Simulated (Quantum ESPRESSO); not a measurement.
## BaFeO3: parallel and opposed starts

Does BaFeO3 prefer parallel or opposed moments, or none?

Main program and level: Quantum ESPRESSO 7.5; PBEsol; plane waves with GBRV 1.5 PBEsol potentials, no spin-orbit coupling.

### 1. Starting point

It takes space group Pm-3m (No. 221, cubic). Conventional cell: a = 3.952 Å, b = 3.952 Å, c = 3.952 Å, α = 90.00°, β = 90.00°, γ = 90.00°. Nearest to Ba lie 12 O at 2.79 Å. Nearest to Fe lie 6 O at 1.98 Å. O has 2 Fe at 1.98 Å and 4 Ba at 2.79 Å nearest. Farther neighbours and most contacts between anions are not listed.

The cell comes from Materials Project 2023-11-01, a database of computed structures, and need not be the stable phase.

### 2. Run 1 (ferro +)

The signs are those of the starting moments on the seeded atoms, the atoms that are given a moment.

pw.in

```
&CONTROL
  calculation = 'scf'
  prefix = 'pwscf'
  outdir = './tmp'
  pseudo_dir = './pseudo'
  disk_io = 'nowf'
/
&SYSTEM
  ibrav = 0
  celldm(1) = 8
  nat = 5
  ntyp = 3
  ecutwfc = 40
  ecutrho = 280
  nbnd = 33
  occupations = 'smearing'
  smearing = 'fd'
  degauss = 0.00367493
  nspin = 2
  starting_magnetization(1) = 0
  starting_magnetization(2) = 0.25
  starting_magnetization(3) = 0
/
&ELECTRONS
  conv_thr = 1d-08
  electron_maxstep = 150
  mixing_beta = 0.3
/
ATOMIC_SPECIES
Ba    137.3270 ba_pbesol_v1.uspp.F.UPF
Fe     55.8450 fe_pbesol_v1.5.uspp.F.UPF
O      15.9990 o_pbesol_v1.2.uspp.F.UPF
CELL_PARAMETERS alat
   0.9334223469669    0.0000000000000    0.0000000000000
   0.0000000000000    0.9334223469669    0.0000000000000
   0.0000000000000    0.0000000000000    0.9334223469669
ATOMIC_POSITIONS crystal
Ba      0.0000000000    0.0000000000    0.0000000000
Fe      0.5000000000    0.5000000000    0.5000000000
O       0.0000000000    0.5000000000    0.5000000000
O       0.5000000000    0.0000000000    0.5000000000
O       0.5000000000    0.5000000000    0.0000000000
K_POINTS automatic
6 6 6 0 0 0
```

The run is started by

```sh
> OMP_NUM_THREADS=1 mpirun -n 4 pw.x -nk 4 -in pw.in > pw.out
```

The log of the run:

```text
Program PWSCF v.7.5 starts

     Message from routine setup:
     using ibrav=0 with symmetry is DISCOURAGED, use correct ibrav instead

     K-points division:     npool     =       4
     Subspace diagonalization in iterative solution of the eigenvalue problem:

     G-vector sticks info
     --------------------
     sticks:   dense  smooth     PW     G-vecs:    dense   smooth      PW
     Sum        1237     709    221                32987    14147    2517

     Using Slab Decomposition

     bravais-lattice index     =            0
     lattice parameter (alat)  =       8.0000  a.u.
     unit-cell volume          =     416.3941 (a.u.)^3
     number of atoms/cell      =            5
     number of atomic types    =            3
     number of electrons       =        44.00
     number of Kohn-Sham states=           33
     kinetic-energy cutoff     =      40.0000  Ry
     charge density cutoff     =     280.0000  Ry
     scf convergence threshold =      1.0E-08
     mixing beta               =       0.3000
     number of iterations used =            8  plain     mixing
     Exchange-correlation= SLA  PW   PSX  PSC
                           (   1   4  10   8   0   0   0)

     celldm(1)=   8.000000  celldm(2)=   0.000000  celldm(3)=   0.000000
     celldm(4)=   0.000000  celldm(5)=   0.000000  celldm(6)=   0.000000

     crystal axes: (cart. coord. in units of alat)
               a(1) = (   0.933422   0.000000   0.000000 )
               a(2) = (   0.000000   0.933422   0.000000 )
               a(3) = (   0.000000   0.000000   0.933422 )

     reciprocal axes: (cart. coord. in units 2 pi/alat)
               b(1) = (  1.071326  0.000000  0.000000 )
               b(2) = (  0.000000  1.071326  0.000000 )
               b(3) = (  0.000000  0.000000  1.071326 )

     PseudoPot. # 1 for Ba read from file:
     ba_pbesol_v1.uspp.F.UPF
     Pseudo is Ultrasoft + core correction, Zval = 10.0
     Generated by new atomic code, or converted to UPF format
     Using radial grid of  907 points,  7 beta functions with:
                l(1) =   0
                l(2) =   0
                l(3) =   1
                l(4) =   1
                l(5) =   2
                l(6) =   2
                l(7) =   3
     Q(r) pseudized with  6 coefficients,  rinner =    1.700   1.700   1.700
                                                       1.700   1.700   1.700
                                                       1.700

     PseudoPot. # 2 for Fe read from file:
     fe_pbesol_v1.5.uspp.F.UPF
     Pseudo is Ultrasoft + core correction, Zval = 16.0
     Generated by new atomic code, or converted to UPF format
     Using radial grid of  861 points,  6 beta functions with:
                l(1) =   0
                l(2) =   0
                l(3) =   1
                l(4) =   1
                l(5) =   2
                l(6) =   2
     Q(r) pseudized with  8 coefficients,  rinner =    1.000   1.000   1.000
                                                       1.000   1.000

     PseudoPot. # 3 for O  read from file:
     o_pbesol_v1.2.uspp.F.UPF
     Pseudo is Ultrasoft + core correction, Zval =  6.0
     Generated by new atomic code, or converted to UPF format
     Using radial grid of  737 points,  5 beta functions with:
                l(1) =   0
                l(2) =   0
                l(3) =   1
                l(4) =   1
                l(5) =   2
     Q(r) pseudized with  8 coefficients,  rinner =    0.900   0.900   0.900
                                                       0.900   0.900

     atomic species   valence    mass     pseudopotential
     Ba               10.00   137.32700     Ba( 1.00)
     Fe               16.00    55.84500     Fe( 1.00)
     O                 6.00    15.99900     O ( 1.00)

     Starting magnetic structure
     atomic species   magnetization
     Ba              0.000
     Fe              0.250
     O               0.000

     48 Sym. Ops., with inversion, found

   Cartesian axes

     site n.     atom                  positions (alat units)
         1        Ba     tau(   1) = (   0.0000000   0.0000000   0.0000000  )
         2        Fe     tau(   2) = (   0.4667112   0.4667112   0.4667112  )
         3        O      tau(   3) = (   0.0000000   0.4667112   0.4667112  )
         4        O      tau(   4) = (   0.4667112   0.0000000   0.4667112  )
         5        O      tau(   5) = (   0.4667112   0.4667112   0.0000000  )

     number of k points=    20  Fermi-Dirac smearing, width (Ry)=  0.0037
                       cart. coord. in units 2pi/alat
        k(    1) = (   0.0000000   0.0000000   0.0000000), wk =   0.0046296
        k(    2) = (   0.0000000   0.0000000   0.1785544), wk =   0.0277778
        k(    3) = (   0.0000000   0.0000000   0.3571088), wk =   0.0277778
        k(    4) = (   0.0000000   0.0000000  -0.5356632), wk =   0.0138889
        k(    5) = (   0.0000000   0.1785544   0.1785544), wk =   0.0555556
        [... 15 further k-points ...]

     Dense  grid:    32987 G-vectors     FFT dimensions: (  40,  40,  40)

     Smooth grid:    14147 G-vectors     FFT dimensions: (  32,  32,  32)

     Check: negative core charge=   -0.000020
     Generating pointlists ...
     new r_m :   0.2723 (alat units)  2.1781 (a.u.) for type    1
     new r_m :   0.1925 (alat units)  1.5401 (a.u.) for type    2
     new r_m :   0.1925 (alat units)  1.5401 (a.u.) for type    3

     Initial potential from superposition of free atoms

     starting charge      42.9862, renormalised to      44.0000

     negative rho (up, down):  4.902E-02 4.905E-02
     Starting wfcs are   38 randomized atomic wfcs

     Self-consistent Calculation

     iteration #  1     ecut=    40.00 Ry     beta= 0.30
     Davidson diagonalization with overlap
     ethr =  1.00E-02,  avg # of iterations =  5.5

     negative rho (up, down):  4.728E-02 4.732E-02

     total energy              =    -416.98850386 Ry
     estimated scf accuracy    <       1.15749434 Ry

     total magnetization       =     4.00 Bohr mag/cell
     absolute magnetization    =     4.08 Bohr mag/cell

     iteration #  2     ecut=    40.00 Ry     beta= 0.30
     Davidson diagonalization with overlap
     ethr =  2.63E-03,  avg # of iterations =  2.1

     negative rho (up, down):  4.690E-02 4.690E-02

     total energy              =    -416.72289603 Ry
     estimated scf accuracy    <       6.30189095 Ry

     total magnetization       =     1.96 Bohr mag/cell
     absolute magnetization    =     1.97 Bohr mag/cell

     iteration #  3     ecut=    40.00 Ry     beta= 0.30
     Davidson diagonalization with overlap
     ethr =  2.63E-03,  avg # of iterations =  1.9

     negative rho (up, down):  4.553E-02 4.555E-02

     total energy              =    -417.33157139 Ry
     estimated scf accuracy    <       0.24680695 Ry

     total magnetization       =     3.94 Bohr mag/cell
     absolute magnetization    =     4.01 Bohr mag/cell

     [... further iterations left out ...]

     iteration #  9     ecut=    40.00 Ry     beta= 0.30
     Davidson diagonalization with overlap
     ethr =  1.44E-07,  avg # of iterations =  1.2

     negative rho (up, down):  4.358E-02 4.344E-02

     total energy              =    -417.34605803 Ry
     estimated scf accuracy    <       0.00004917 Ry

     total magnetization       =     3.83 Bohr mag/cell
     absolute magnetization    =     3.89 Bohr mag/cell

     iteration # 10     ecut=    40.00 Ry     beta= 0.30
     Davidson diagonalization with overlap
     ethr =  1.12E-07,  avg # of iterations =  1.8

     negative rho (up, down):  4.358E-02 4.344E-02

     total energy              =    -417.34606465 Ry
     estimated scf accuracy    <       0.00000049 Ry

     total magnetization       =     3.83 Bohr mag/cell
     absolute magnetization    =     3.89 Bohr mag/cell

     iteration # 11     ecut=    40.00 Ry     beta= 0.30
     Davidson diagonalization with overlap
     ethr =  1.12E-09,  avg # of iterations =  2.3

     negative rho (up, down):  4.359E-02 4.345E-02

     total energy              =    -417.34606462 Ry
     estimated scf accuracy    <       0.00000166 Ry

     total magnetization       =     3.83 Bohr mag/cell
     absolute magnetization    =     3.89 Bohr mag/cell

     iteration # 12     ecut=    40.00 Ry     beta= 0.30
     Davidson diagonalization with overlap
     ethr =  1.12E-09,  avg # of iterations =  1.6

     negative rho (up, down):  4.359E-02 4.345E-02

     Magnetic moment per site  (integrated on atomic sphere of radius R)
     atom   1 (R=0.272)  charge=  6.7830  magn=  0.0154
     atom   2 (R=0.193)  charge= 12.9878  magn=  2.9452
     atom   3 (R=0.193)  charge=  5.3512  magn=  0.1849
     atom   4 (R=0.193)  charge=  5.3512  magn=  0.1849
     atom   5 (R=0.193)  charge=  5.3512  magn=  0.1849

     End of self-consistent calculation

     [... lines left out ...]
     the Fermi energy is    10.8097 ev

!    total energy              =    -417.34606486 Ry
     estimated scf accuracy    <          9.6E-09 Ry
     smearing contrib. (-TS)   =      -0.00083726 Ry
     internal energy E=F+TS    =    -417.34522760 Ry

     The total energy is F=E-TS. E is the sum of the following terms:
     one-electron contribution =    -203.48158653 Ry
     hartree contribution      =     127.25887212 Ry
     xc contribution           =     -78.12327213 Ry
     ewald contribution        =    -262.99924106 Ry

     total magnetization       =     3.83 Bohr mag/cell
     absolute magnetization    =     3.89 Bohr mag/cell

     convergence has been achieved in  12 iterations

=------------------------------------------------------------------------------=
   JOB DONE.
=------------------------------------------------------------------------------=
```

The job ended after 14 s (4 MPI ranks of Arm Neoverse V1, shared host; peak memory 0.46 GiB).

Spin moment in the atom's sphere by atom:

```
atom  spin moment in the atom's sphere (μB)
 Ba1                                   0.02
 Fe2                                   2.95
  O3                                   0.18
  O4                                   0.18
  O5                                   0.18
```

This step gave:

- smearing term TS: 0.01139 eV
- magnetization: 3.831 μB
- absolute magnetization: 3.885 μB
- final state: ferromagnetic

Spin density in the ac plane at fractional y = 0.500, with atoms of Fe and O within 0.2 Å of it.

Ten even steps from '_' (0.0 e/Å³) to '@' (6.8 e/Å³), each cell a mean:
```
____________________________
____________________________
____________________________
____________________________
______________..____________
__________..==++--__________
__________..##@@++..________
__________..++##==__________
____________......__________
____________________________
____________________________
____________________________
____________________________
____________________________
```
Columns run along a (4.0 Å), rows up along c (4.0 Å). Atoms in or near the plane, at fractional coordinates: Fe at (0.50, 0.50), O at (0.00, 0.50), O at (0.50, 0.00).

Valence density in the ac plane at fractional y = 0.500, with atoms of Fe and O within 0.2 Å of it. It is the smooth field of the valence electrons, not physical close to the nuclei.

Values in e/Å³, 14 rows by 14 columns, each cell a mean:
```
 0  0  0  0  1  2  5  6  4  2  0  0  0  0
 0  0  0  0  0  1  2  3  2  1  0  0  0  0
 0  0  0  0  0  0  1  1  1  0  0  0  0  0
 1  0  0  0  0  0  1  1  1  0  0  0  0  0
 2  1  1  0  0  1  3  4  2  1  0  0  1  2
 5  4  1  1  1  4 14 18 11  2  1  1  2  4
 7  5  2  1  1  7 21 20 18  4  1  1  3  6
 6  4  2  1  1  5 17 21 14  3  1  1  2  5
 3  2  1  0  0  2  5  7  4  1  0  0  1  2
 1  1  0  0  0  0  1  1  1  0  0  0  0  1
 0  0  0  0  0  0  1  1  1  0  0  0  0  0
 0  0  0  0  0  1  2  2  1  1  0  0  0  0
 0  0  0  0  1  2  4  5  4  1  0  0  0  0
 0  0  0  0  1  3  6  7  5  2  1  0  0  0
```
Columns run along a (4.0 Å), rows up along c (4.0 Å). Atoms in or near the plane, at fractional coordinates: Fe at (0.50, 0.50), O at (0.00, 0.50), O at (0.50, 0.00).

[end of part 1 of 2]

[Logs and program files are shortened in this print: banners, set-up blocks, solver, clock and traceback lines can be left out without a mark of their own.]

[Logs are printed without paths, hosts, clocks, repeated set-up lines and the standing remarks that a program may print on its own settings, such as how far it seeks lower states.]

[Hosts, paths, dates, database ids (printed as entryN), source tags and the programs' standing remarks are cut or masked in the printed files.]

[Where a cell is said to come from a database of computed structures, the database is the Materials Project.]
